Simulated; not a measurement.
**Band gap of C3N (honeycomb, ordered) from density functionals to GW**

What gap does each level of theory give for C3N (honeycomb, ordered), and in what time?

Calculated with an electronic-structure code; density functionals, hybrids and G0W0, plane waves, PAW.

### 1. The structure

The cell holds 8 atoms: 2 N and 6 C. Cell: a = 4.859 Å, b = 4.859 Å, c = 23.200 Å, α = 90.0°, β = 90.0°, γ = 120.0°. Vacuum lies along c.

The structure was relaxed with PBE. The runs that relaxed it are not among those shown. The Coulomb interaction is cut off across the vacuum.

The logs state that the PAW files were generated under PBE.

### 2. PBE on the 6×6×1 mesh

Levels along a band path and on the mesh show where this functional puts the band edges.

This step: DFT, PBE, plane waves, PAW; PAW set soft_1.

input.yaml

```yaml
crystal:
  lattice:
    - [4.8594418736, 0.0, 0.0]
    - [-2.4297209368, 4.2084001108, 0.0]
    - [0.0, 0.0, 23.2]
  atoms:
    - { symbol: "N", position: [0.3333333333, 0.6666666667, 0.5] }
    - { symbol: "N", position: [0.6666666667, 0.3333333333, 0.5] }
    - { symbol: C, position: [0.1666506101, 0.3333012201, 0.5] }
    - { symbol: C, position: [0.3333012201, 0.1666506101, 0.5] }
    - { symbol: C, position: [0.1666506101, 0.8333493899, 0.5] }
    - { symbol: C, position: [0.8333493899, 0.1666506101, 0.5] }
    - { symbol: C, position: [0.6666987799, 0.8333493899, 0.5] }
    - { symbol: C, position: [0.8333493899, 0.6666987799, 0.5] }
  periodic: [true, true, false]
kpoints:
  mp_grid: { grid: [6, 6, 1] }
  band_path:
    path:
      - [0, 0, 0]
      - [0.5, 0, 0]
      - [0.3333333333333, 0.3333333333333, 0]
      - [0, 0, 0]
    npoints: 10
hamiltonian:
  xc: pbe
  pseudopotentials: { kind: paw, paw: { folder: soft_1 } }
scf:
  occupations: { method: fermi_dirac, width: 0.02 }
  n_extra_bands: 6
output:
  eigenvalues: true
  write_density: true
  write_potential: true
  elf: true
  volumetric_format: npy
```

Started as:

```bash
> dft run input.yaml --threads 4 --pin off --max-ram 17510MiB --backend cpu --events-out ev --progress --plain --runs-dir out
```

Numbers of over 12 decimals in the logs are rounded to 6 here.

The program printed:

```text
scf.n_extra_bands = 6 over 17 filled bands (N_el = 34.0): the run solves 23 bands
Engine: dft, aarch64-unknown-linux-gnu
Pseudopotentials: kind: paw
Pseudopotential: N, paw, valence charge 5, recommended cutoff 420 eV (normal), soft_1/N.paw
Pseudopotential: C, paw, valence charge 4, recommended cutoff 420 eV (normal), soft_1/C.paw
Functional definition: PBE
  parameter kappa = 0.804
  parameter beta = 0.066725
  exchange = pbe_x(kappa = kappa, mu = beta*pi^2/3)
  correlation = pbe_c(beta = beta)
Crystal: 8 atoms, lattice volume = 474.451 Å³
Basis set: ecut = 420 eV, 9251 PW (Γ)
Bands: 23, of which v1, the nominal top of the filled ones, is band 17 counted from 1 (16 counted from 0)
Symmetry: 24 space group operations
Space group: P6/mmm (ITA 191), of the structure as read, at distance tolerance 7.8e-5 Å
k-points: 7 of 36
Non-local potential: N, projectors of the file, l = 0: 2, l = 1: 2, l = 2: 1
Non-local potential: C, projectors of the file, l = 0: 2, l = 1: 2, l = 2: 1
PAW form: soft (Blöchl's): semilocal exchange-correlation on the pseudo side does not see the compensation charge
PAW one-centre angular grid: N, 110 points (default); XC on 64 Gauss nodes
PAW one-centre angular grid: C, 110 points (default); XC on 64 Gauss nodes
Initial density: superposition of atomic densities (neutral atoms: chi_scale 0, normalization atom)
Initial wavefunctions: pseudopotential atomic-orbital guess
Functional: x = pbe(κ = 0.804, μ = 0.219515), c = pbe(β = 0.066725)
SCF iter   1: F=—  HF=-2275.496544 eV  |F-HF|=—  |Δ(HF+E_count)|=         —  Δρ=4.77e-2  dr2=8.90e0  ethr=3.10e-3  ⟨swp⟩=13.0  Hψ=1326  notcnv=0
preconditioner: auto → Resta (q_TF=auto, 1.758 Å⁻¹)  ε∞=1.4  [insulator: Δε(μ)=0.764 eV  Ē_g=14.972 eV  σ=0.020 eV  W_gap=1.00  n_scr=54 (ndim 8)  ℏωp=9.4 eV  f_vac=0.802  D(μ)=0.00/eV (n_scr^D=0)  ε∞_Penn≈1.4  vacuum switching on, ρ_ref=1.6e-2 e/Å³]
SCF iter   2: F=—  HF=-2272.151501 eV  |F-HF|=—  |Δ(HF+E_count)|=    3.35e0  Δρ=1.83e-2  dr2=1.05e0  ethr=3.10e-3  ⟨swp⟩=4.3  Hψ=478  notcnv=0  defer=8
SCF iter   3: F=—  HF=-2271.845050 eV  |F-HF|=—  |Δ(HF+E_count)|=   3.06e-1  Δρ=3.90e-3  dr2=4.64e-2  ethr=3.08e-3  ⟨swp⟩=4.1  Hψ=449  notcnv=0  defer=9
SCF iter   4: F=—  HF=-2271.840335 eV  |F-HF|=—  |Δ(HF+E_count)|=   4.72e-3  Δρ=2.20e-3  dr2=1.84e-2  ethr=1.36e-4  ⟨swp⟩=4.1  Hψ=451  notcnv=0  defer=10
SCF iter   5: F=—  HF=-2271.836843 eV  |F-HF|=—  |Δ(HF+E_count)|=   3.49e-3  Δρ=6.81e-4  dr2=1.36e-3  ethr=5.41e-5  ⟨swp⟩=3.0  Hψ=288  notcnv=0  defer=10
SCF iter   6: F=—  HF=-2271.836709 eV  |F-HF|=—  |Δ(HF+E_count)|=   1.34e-4  Δρ=1.44e-4  dr2=6.05e-5  ethr=4.01e-6  ⟨swp⟩=2.4  Hψ=303  notcnv=0  defer=10
SCF iter   7: F=—  HF=-2271.836658 eV  |F-HF|=—  |Δ(HF+E_count)|=   5.12e-5  Δρ=1.71e-5  dr2=7.47e-7  ethr=1.78e-7  ⟨swp⟩=3.1  Hψ=359  notcnv=0  defer=10
SCF iter   8: F=-2271.836658 eV  HF=-2271.836658 eV  |F-HF|=1.14e-8  |Δ(HF+E_count)|=   1.31e-7  Δρ=3.71e-6  dr2=2.52e-8  ethr=2.94e-10  ⟨swp⟩=18.1  Hψ=1311  notcnv=0
SCF 1 converged in 8 iterations: F = -2271.836658 eV  dr2 = 2.52e-8
[...]
NSCF: frozen V_eff on 31 k-points
WARN: The output density's exchange-correlation potential varies sharply where the density is thin. Do not read a vacuum level from v_tot or v_xc, or from such a field of the output density. On a cell that repeats whose density bears no net charge and no dipole along the vacuum's axis use v_es (v_loc + v_h of the components); under efield.dipole_correction with no amplitude use v_es + v_field, which holds any externa [...]
SCF converged after 8 iterations
Free energy (F): -2271.836658 eV
Harris-Foulkes:  -2271.836658 eV  (|F-HF|=1.14e-8)
Internal energy: -2271.836655 eV  (E = F + TS)
E sigma→0 (E₀):  -2271.836656 eV
Entropy (-TS):   -0.000003 eV (-0.000 meV/atom)
Fermi energy:    -2.955883 eV
--- Per-component energies (eV) ---
  E_band       = -490.367562
  E_kinetic    = 796.810888
  E_local      = -27845.797476  (includes V_loc(G=0)·N_el)
  E_nonlocal   = 207.896662
  E_hartree    = 13467.284245
  E_xc         = -398.449080
  E_vxc        = -494.828139  (∫ρ·V_xc dr)
  E_paw        = -858.011963  (= ΣΔE_a)
  E_vpaw       = -89.022403  (= ΣTr[D̂ρ^β])
  E_aug_tail   = 0.001949  (compensation charges beyond the density's cutoff)
  E_ewald      = 12358.428120
  E_smearing   = -0.000003  (= −TS)
  E_closure    = 0.000000  (closes the sum)
  Σ components = -2271.836658   (vs F -2271.836658, Δ=0.00e0)
--- Band table (eV; the first three rows and the last of 7) ---
  k-point 0: bands = [... 13 lower, -8.8683, -6.9331, -6.9331, -4.5892, -2.7597, -2.7597, -1.3066 (-1.3066°), -0.2916 (-0.2952°), ... 2 higher]
  k-point 1: bands = [... 13 lower, -9.1391, -7.6472, -7.0423, -4.0219, -2.4768, -1.9889, -1.0033 (-1.0034°), -0.0190 (-0.0329°), ... 2 higher]
  k-point 2: bands = [... 13 lower, -9.9920, -8.2956, -7.2347, -3.4088, -1.8978, -0.2454 (-0.2456°), -0.1537 (-0.1536°), 0.6875 (0.6739°), ... 2 higher]
  k-point 6: bands = [... 13 lower, -10.9075, -9.9882, -5.2062, -5.2062, 0.7833, 0.7833, 1.6367 (1.6366°), 1.6367 (1.6366°), ... 2 higher]
  ° read free of the cell's end (the report's vacuum.weakly_bound_levels)
```

The job ended after 6.4 s (4 threads of Arm Neoverse V1, shared host; peak memory 0.73 GiB).

Numbers from this step:

```yaml
filled_bands: 17
gap: 0.4004 eV
valence_top_at: M
conduction_bottom_at: Γ
least_direct_gap: 1.491 eV
cell_height: 23.2 Å
thickness_between_outer_atoms: 0 Å
ionisation_potential_top_face: 3.160 eV
electron_affinity_top_face: 2.760 eV
```

Over mesh and path the gap is 0.400 eV, from k = (0.500, 0.000, 0.000) to k = Γ. The least direct gap found is 1.491 eV, at k = (0.250, 0.000, 0.000). The program's warnings for this run: xc potential rough in thin density.

### 3. r2SCAN on the 6×6×1 mesh

r2SCAN is a meta-GGA: it depends on the kinetic-energy density as well as on the density and its gradient.

This step: DFT, r2SCAN, plane waves, PAW; PAW set soft_1.

Edit input.yaml of step 2 so:

```diff
@@ -19,12 +19,12 @@
     path:
-      - [0, 0, 0]
-      - [0.5, 0, 0]
-      - [0.3333333333333, 0.3333333333333, 0]
-      - [0, 0, 0]
-    npoints: 10
+      - [0.0, 0.0, 0.0]
+      - [0.5, 0.0, 0.0]
+      - [0.3333333333, 0.3333333333, 0.0]
+      - [0.25, 0.0, 0.0]
+    npoints: 1
 hamiltonian:
-  xc: pbe
+  xc: r2scan
   pseudopotentials: { kind: paw, paw: { folder: soft_1 } }
 scf:
-  occupations: { method: fermi_dirac, width: 0.02 }
+  occupations: { method: fixed }
   n_extra_bands: 6
@@ -32,5 +32 @@
   eigenvalues: true
-  write_density: true
-  write_potential: true
-  elf: true
-  volumetric_format: npy
```

The program printed:

```text
[...]
Crystal: 8 atoms, lattice volume = 474.451 Å³
Basis set: ecut = 500 eV, 12019 PW (Γ), exchange–correlation on 144×144×720 points (64 copies of the dense FFT grid, shifted against one another)
Bands: 23, of which v1, the nominal top of the filled ones, is band 17 counted from 1 (16 counted from 0)
Symmetry: 24 space group operations
[...]
k-points: 7 of 36
[...]
SCF iter   1: F=—  HF=-2279.987434 eV  |F-HF|=—  |Δ(HF+E_count)|=         —  Δρ=4.59e-2  dr2=7.86e0  dr2_τ=2.28e0  ethr=3.10e-3  ⟨swp⟩=6.1  Hψ=948  notcnv=0  defer=28
[...]
SCF iter   8: F=-2277.571061 eV  HF=-2277.571061 eV  |F-HF|=4.92e-9  |Δ(HF+E_count)|=   5.72e-7  Δρ=1.39e-6  dr2=1.09e-8  dr2_τ=8.02e-10  ethr=2.94e-10  ⟨swp⟩=20.3  Hψ=1478  notcnv=0
SCF 1 converged in 8 iterations: F = -2277.571061 eV  dr2 = 1.09e-8
[...]
NSCF: frozen V_eff on 4 k-points
SCF converged after 8 iterations
Free energy (F): -2277.571061 eV
[...]
Internal energy: -2277.571061 eV  (E = F + TS)
E sigma→0 (E₀):  -2277.571061 eV
Fermi energy:    -3.243523 eV
[...]
--- Band table (eV; the first three rows and the last of 7) ---
  k-point 0: bands = [... 13 lower, -9.2132, -7.1862, -7.1862, -4.7737, -2.7072, -2.7072, -1.0543 (-1.0545°), -0.1296 (-0.1393°), ... 2 higher]
  k-point 1: bands = [... 13 lower, -9.5491, -7.9498, -7.2979, -4.1623, -2.4108, -1.9027, -0.7021 (-0.7023°), 0.2562 (0.1995°), ... 2 higher]
  k-point 2: bands = [... 13 lower, -10.3336, -8.6519, -7.4955, -3.5061, -1.8013, 0.0313 (0.0313°), 0.0991 (0.0986°), 0.9648 (0.9081°), ... 2 higher]
  k-point 6: bands = [... 13 lower, -11.3889, -10.4113, -5.3761, -5.3761, 1.0045 (1.0045°), 1.0045 (1.0045°), 2.0206 (2.0201°), 2.0259, ... 2 higher]
  ° read free of the cell's end (the report's vacuum.weakly_bound_levels)
```

Elapsed: 6.7 s, on 4 threads; peak memory 1.5 GiB.

Numbers from this step:

- gap: 0.5363 eV
- valence top at: M
- conduction bottom at: Γ
- least direct gap: 1.687 eV
- cell height: 23.2 Å
- thickness between outer atoms: 0 Å
- ionisation potential (top face): 3.243 eV
- electron affinity (top face): 2.707 eV

Over mesh and listed points the gap is 0.536 eV, from k = (0.500, 0.000, 0.000) to k = Γ. The least direct gap found is 1.687 eV, at k = (0.250, 0.000, 0.000). r2SCAN against PBE: 0.536 − 0.400 = +0.136 eV. The runs also differ in plane-wave cutoff (420 eV and 500 eV), so how much of this comes from the functional alone is not known.

### 4. HSE06 on the 3×3×1 mesh

HSE06 mixes in a quarter of exact exchange at short range.

This step: DFT, HSE06, plane waves, PAW; PAW set soft_1.

Edit input.yaml of step 3 so:

```diff
@@ -16,3 +16,3 @@
 kpoints:
-  mp_grid: { grid: [6, 6, 1] }
+  mp_grid: { grid: [3, 3, 1] }
   band_path:
@@ -25,3 +25,3 @@
 hamiltonian:
-  xc: r2scan
+  xc: hse06
   pseudopotentials: { kind: paw, paw: { folder: soft_1 } }
@@ -30,3 +30,8 @@
   n_extra_bands: 6
+  convergence: { dr2_threshold: 1.0e-10 }
 output:
   eigenvalues: true
+  write_density: true
+  write_potential: true
+  elf: true
+  volumetric_format: npy
```

The program printed:

```text
[...]
davidson cushion auto → on  (no smearing: the cushion is to keep the highest requested band from converging to the state above it; pin scf.eigensolver.cushion to override)
Crystal: 8 atoms, lattice volume = 474.451 Å³
Basis set: ecut = 420 eV, 9251 PW (Γ)
Bands: 23, of which v1, the nominal top of the filled ones, is band 17 counted from 1 (16 counted from 0)
Symmetry: 24 space group operations
[...]
k-points: 3 of 9
[...]
Internal energy: -2271.336426 eV  (E = F + TS)
E sigma→0 (E₀):  -2271.336426 eV
Fermi energy:    -3.854801 eV
[...]
--- Band table (eV) ---
  k-point 0: bands = [... 13 lower, -10.0030, -7.7005, -7.7005, -5.3203, -2.4982, -2.4982, -1.0223, -0.1672, ... 2 higher]
  k-point 1: bands = [... 13 lower, -11.1489, -9.3369, -8.0331, -3.8548, -1.5409, -0.0118, 0.3338, 0.7875, ... 2 higher]
  k-point 2: bands = [... 13 lower, -12.2039, -11.1999, -5.7766, -5.7766, 1.3440, 1.3440, 1.8675, 1.8753, ... 2 higher]
  the weakly bound empty levels are not read free of the cell's end (exact_exchange)
[key lines of the parts left out:]
Free energy (F): -2271.336426 eV
```

Wall time 51 s (4 threads); peak memory 0.94 GiB.

This step gave:

```
gap                             : 1.068 eV
valence top at                  : M
conduction bottom at            : Γ
least direct gap                : 2.314 eV
ionisation potential (top face) : 3.566 eV
electron affinity (top face)    : 2.498 eV
exact-exchange fraction         : 0.25
```

Over mesh and listed points the gap is 1.068 eV, from k = (0.500, 0.000, 0.000) to k = Γ. The least direct gap found is 2.314 eV, at k = (0.250, 0.000, 0.000). On the 3×3×1 mesh alone the same run gives 1.357 eV, so that mesh misses an edge of HSE06: 1.357 − 1.068 = +0.289 eV. HSE06 against PBE: 1.068 − 0.400 = +0.668 eV. The runs also differ in mesh (6×6×1 and 3×3×1), so how much of this comes from the functional alone is not known. The program's warnings for this run: xc potential rough in thin density.

### 5. PBE0 on the 3×3×1 mesh

PBE0 mixes in a quarter of exact exchange at all distances.

This step: DFT, PBE0, plane waves, PAW; PAW set soft_1.

Edit input.yaml of step 4 so:

```diff
@@ -25,3 +25,3 @@
 hamiltonian:
-  xc: hse06
+  xc: pbe0
   pseudopotentials: { kind: paw, paw: { folder: soft_1 } }
@@ -30,8 +30,3 @@
   n_extra_bands: 6
-  convergence: { dr2_threshold: 1.0e-10 }
 output:
   eigenvalues: true
-  write_density: true
-  write_potential: true
-  elf: true
-  volumetric_format: npy
```

The program printed:

```text
[...]
Crystal: 8 atoms, lattice volume = 474.451 Å³
Basis set: ecut = 420 eV, 9251 PW (Γ)
Bands: 23, of which v1, the nominal top of the filled ones, is band 17 counted from 1 (16 counted from 0)
Symmetry: 24 space group operations
[...]
k-points: 3 of 9
[...]
SCF iter   6: F=-2271.678067 eV  HF=-2271.678081 eV  |F-HF|=1.40e-5  |Δ(HF+E_count)|=   5.92e-5  Δρ=7.06e-5  dr2=2.21e-5  ethr=5.82e-7  ⟨swp⟩=6.7  Hψ=267  notcnv=0  defer=1
[...]
Internal energy: -2271.766899 eV  (E = F + TS)
E sigma→0 (E₀):  -2271.766899 eV
Fermi energy:    -4.214418 eV
[...]
--- Band table (eV) ---
  k-point 0: bands = [... 13 lower, -10.3971, -8.0886, -8.0886, -5.7218, -2.1424, -2.1424, -0.7189, -0.0122, ... 2 higher]
  k-point 1: bands = [... 13 lower, -11.5483, -9.7517, -8.4377, -4.2144, -1.1851, 0.2791, 0.6968, 0.9548, ... 2 higher]
  k-point 2: bands = [... 13 lower, -12.6231, -11.6226, -6.1563, -6.1563, 1.7178, 1.7178, 2.1603, 2.1641, ... 2 higher]
  the weakly bound empty levels are not read free of the cell's end (exact_exchange)
[key lines of the parts left out:]
Free energy (F): -2271.766899 eV
```

The job ended after 49 s (4 threads; peak memory 0.95 GiB).

Numbers from this step:

```yaml
gap: 1.788 eV
valence_top_at: M
conduction_bottom_at: Γ
least_direct_gap: 3.029 eV
ionisation_potential_top_face: 3.930 eV
electron_affinity_top_face: 2.142 eV
exact_exchange_fraction: 0.25
```

Over mesh and listed points the gap is 1.788 eV, from k = (0.500, 0.000, 0.000) to k = Γ. The least direct gap found is 3.029 eV, at k = (0.000, 0.333, 0.000). On the 3×3×1 mesh alone the same run gives 2.072 eV, so that mesh misses an edge of PBE0: 2.072 − 1.788 = +0.284 eV. PBE0 against HSE06: 1.788 − 1.068 = +0.720 eV, with the same mesh, files and cutoff, and both edges at the same k points.

### 6. G0W0@PBE, 3×3×1 mesh, 325 empty bands, screening to 45 eV, PAW set soft_1 files

G0W0 replaces the xc potential by a self-energy built once from the orbitals of the start. Levels are corrected in the window of bands that the input names, at points of the mesh.

This step: G0W0 on PBE, plane waves, PAW; PAW set soft_1.

Edit input.yaml of step 5 so:

```diff
@@ -17,11 +17,4 @@
   mp_grid: { grid: [3, 3, 1] }
-  band_path:
-    path:
-      - [0.0, 0.0, 0.0]
-      - [0.5, 0.0, 0.0]
-      - [0.3333333333, 0.3333333333, 0.0]
-      - [0.25, 0.0, 0.0]
-    npoints: 1
 hamiltonian:
-  xc: pbe0
+  xc: pbe
   pseudopotentials: { kind: paw, paw: { folder: soft_1 } }
@@ -29,4 +22,8 @@
   occupations: { method: fixed }
-  n_extra_bands: 6
-output:
-  eigenvalues: true
+  convergence: { dr2_threshold: 1.0e-10 }
+gw:
+  n_empty_bands: 325
+  ecut_chi: 45.0
+  qp_bands: [v2, c2]
+  qp_kpoints: band_edges
+  screening: { model: contour_deformation }
```

The program printed:

```text
[...]
Crystal: 8 atoms, lattice volume = 474.451 Å³
Basis set: ecut = 420 eV, 9251 PW (Γ)
Bands: 25, of which v1, the nominal top of the filled ones, is band 17 counted from 1 (16 counted from 0)
Symmetry: 24 space group operations
[...]
k-points: 3 of 9
[...]
1    19     -0.2443    -1.8086    -2.6081    -4.4827  0.7437    -0.1782    -0.1784  root
     2    16     -5.1926   -17.7312     2.4115   -15.5991  0.6398    -4.9183    -4.9131  root
     2    17     -5.1926   -17.7312     2.4115   -15.5991  0.6398    -4.9183    -4.9131  root
     2    18      0.8006   -10.9980    -4.3300   -16.4022  0.6194     1.9946     1.8748  root ?
     2    19      0.8006   -10.9980    -4.3300   -16.4022  0.6194     1.9946     1.8748  root ?
[key lines of the parts left out:]
SCF converged after 10 iterations
Free energy (F): -2271.676540 eV
Fermi energy:    -3.374743 eV
```

Wall time 29 s (4 threads); peak memory 1.7 GiB; 1.8 min of CPU time.

Numbers from this step:

* bands summed: 342
* plane waves in the screening matrix: 343
* G0W0 gap over the corrected points: 1.104 eV
* k of the valence top: 0, 0.3333, 0
* k of the conduction bottom: 0, 0, 0
* starting gap on the mesh: 0.6102 eV
* Z at the valence top: 0.6504
* Z at the conduction bottom: 0.6675
* least direct G0W0 gap over the corrected points: 2.095 eV

Over all 3 irreducible mesh points the G0W0 gap is 1.104 eV, from k = (0.000, 0.333, 0.000) to k = Γ. The PBE gap of this run on the mesh is 0.610 eV. The two states that bound the G0W0 gap lie that far apart at the start, so the correction of the gap is 1.104 − 0.610 = +0.494 eV. The program marks 2 of the 12 corrected levels as in doubt (energies apart), neither edge state among them.

(Part 1 of 2 ends here.)

[Paths, hosts, dates, memory and timing lines, banners, echoed tables and standing remarks are left out of the program output.]

[Logs are printed without paths, hosts, clocks, repeated set-up lines and the standing remarks that a program may print on its own settings, such as how far it seeks lower states.]

[Runs of the session that timed out or met a known fault of the program may be left out.]

[Cells called generated may have been cut or substituted from an entry of the Crystallography Open Database or the Materials Project.]

[Hosts, paths, dates, database ids (printed as entryN), source tags and the programs' standing remarks are cut or masked in the printed files.]
